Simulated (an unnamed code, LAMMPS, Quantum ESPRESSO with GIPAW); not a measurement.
# P6Si7O29: predicting 29Si and 31P parameters site by site

The model is a phosphosilicate glass of 42 atoms, P6Si7O29, relaxed by DFT.

```xyz
42
Lattice="8.4879 0.1516 -0.2937 0.1516 8.0990 0.0954 -0.2937 0.0954 8.0949" Properties=species:S:1:pos:R:3 pbc="T T T"
P     4.0127    4.7561    5.4668
P     7.6215    6.4243    0.4475
P     5.9300    2.3554    0.8894
P     6.9726    4.8314    4.6816
P     8.6551    2.7020    5.8303
P     1.8353    5.5096    1.8406
Si    8.0071    7.6811    5.6972
Si    2.0244    3.1663    3.7820
Si    2.5618    7.4927    5.4461
Si    1.9926    0.5920    2.4927
Si    7.3951    0.4880    2.6029
Si    4.0191    8.2142    0.1596
Si    4.7838    5.1210    0.4633
O     3.0043    5.0316    0.9866
O     2.5501    2.2060    2.6413
O     7.4105    4.8141    3.2848
O     4.9417    1.3560    0.1456
O     3.1698    3.5810    4.9448
O     0.7796    2.5858    4.6386
O     3.1837    0.0854    6.5841
O     6.1991    1.6004    2.2863
O     0.3630    0.8728    2.5101
O     5.3360    4.6585    4.6744
O     1.0719    7.0007    5.8223
O     2.5848    0.2993    4.0510
O     6.8523    2.7066    8.2109
O     1.5786    4.5495    3.0314
O     7.1691    0.0163    4.1286
O     1.0567    3.1569    7.1187
O     1.9071    6.8512    2.5081
O     8.1838    1.2508    6.0188
O     3.3832    6.0844    5.0572
O     7.2876    7.2429    1.7168
O     4.1925    4.6617    6.9766
O     4.6752    6.7798    0.6120
O     7.5319    7.5253    7.3918
O     7.2412    6.0508    5.5749
O     2.5932    0.4671    0.9536
O     6.5630    5.3525    0.2279
O     5.0498    3.6455    1.2713
O     0.5154    5.4703    0.9152
O     7.2776    3.5333    5.5569
```

Atoms are numbered through the whole cell, in this order.

| atom | surroundings | further | mean bond (Å) | bridge angle (°) |
| --- | --- | --- | --- | --- |
| P1 | Q4 | next 1 P, 3 Si | 1.533 | 149 |
| P2 | Q4 | next 1 P, 3 Si | 1.555 | 143 |
| P3 | Q3 | next 3 Si | 1.568 | 138 |
| P4 | Q3 | next 2 P, 1 Si | 1.560 | 142 |
| P5 | Q3 | next 1 P, 2 Si | 1.561 | 144 |
| P6 | Q4 | next 1 P, 3 Si | 1.547 | 148 |
| Si7 | Si[5] | next 3 P, 2 Si | 1.731 | 148 |
| Si8 | Q4 | next 3 P, 1 Si | 1.630 | 138 |
| Si9 | Q4 | next 1 P, 3 Si | 1.624 | 148 |
| Si10 | Si[5] | next 1 P, 4 Si | 1.715 | 143 |
| Si11 | Q4 | next 2 P, 2 Si | 1.640 | 143 |
| Si12 | Q4 | next 1 P, 3 Si | 1.626 | 151 |
| Si13 | Si[5] | next 4 P, 1 Si | 1.748 | 146 |

Estimate the calculated NMR parameters of the sites listed (PBE; shieldings by GIPAW, field gradients by a separate PAW run).

σ_iso holds no macroscopic shape term. These nuclei have spin ½ and no quadrupolar coupling.

| atom | σ_iso (ppm) | span (ppm) |
| --- | --- | --- |
| P1 | 343.9 | 32.5 |
| P2 | 329.7 | 99.3 |
| P3 | 322.1 | 264.0 |
| P4 | 328.0 | 298.9 |
| P5 | 336.9 | 320.1 |
| P6 | 341.0 | 111.3 |
| Si7 | 481.7 | 122.8 |
| Si8 | 437.3 | 115.2 |
| Si9 | 440.6 | 88.4 |
| Si10 | 471.4 | 130.4 |
| Si11 | 441.7 | 76.3 |
| Si12 | 449.0 | 40.8 |
| Si13 | 479.7 | 122.3 |

The mean 31P shift (read from the shieldings) falls with the number of bridging anions, by 9 ppm per bridge from Q3 to Q4, the order on which Qn assignments rest. A cell this small, quenched at 20 K/ps, samples local units but gives no reliable shares of them. The response used a single k-point, (¼, ¼, ¼). In tests on three oxide cells of about 25 atoms that left errors of 1 to 3.5 ppm on Si and Al, under 1 ppm on B, Li and H and 5 to 12 ppm on O (r.m.s., against a shifted 2×2×2 mesh); other nuclei were not tested. Spans missed by up to 10 ppm on Si and Al and by tens of ppm on O, so none are given for anions.

Measured cost of this study's runs, whether or not they are used above (PBE, Si7P6O29, 42 atoms), on shared hosts:

| program | run | k-mesh | cutoff | hardware | wall time |
| --- | --- | --- | --- | --- | --- |
| unnamed code | SCF and fields at the nuclei | 2×2×2 | 420 eV | 4 threads of Arm Neoverse V1 | 25 s |

Each time is that of one step. Some steps read the files of earlier runs, which need not all be listed here.

[Logs are printed without paths, hosts, clocks, repeated set-up lines and the standing remarks that a program may print on its own settings, such as how far it seeks lower states.]

[Hosts, paths, dates, database ids (printed as entryN), source tags and the programs' standing remarks are cut or masked in the printed files.]

[Where a shifted k mesh is named, it is that of the shielding runs; field gradients and relaxations by the unnamed code can have run on the unshifted mesh.]

[This study's Quantum ESPRESSO runs used a patched development version (8.0dev).]
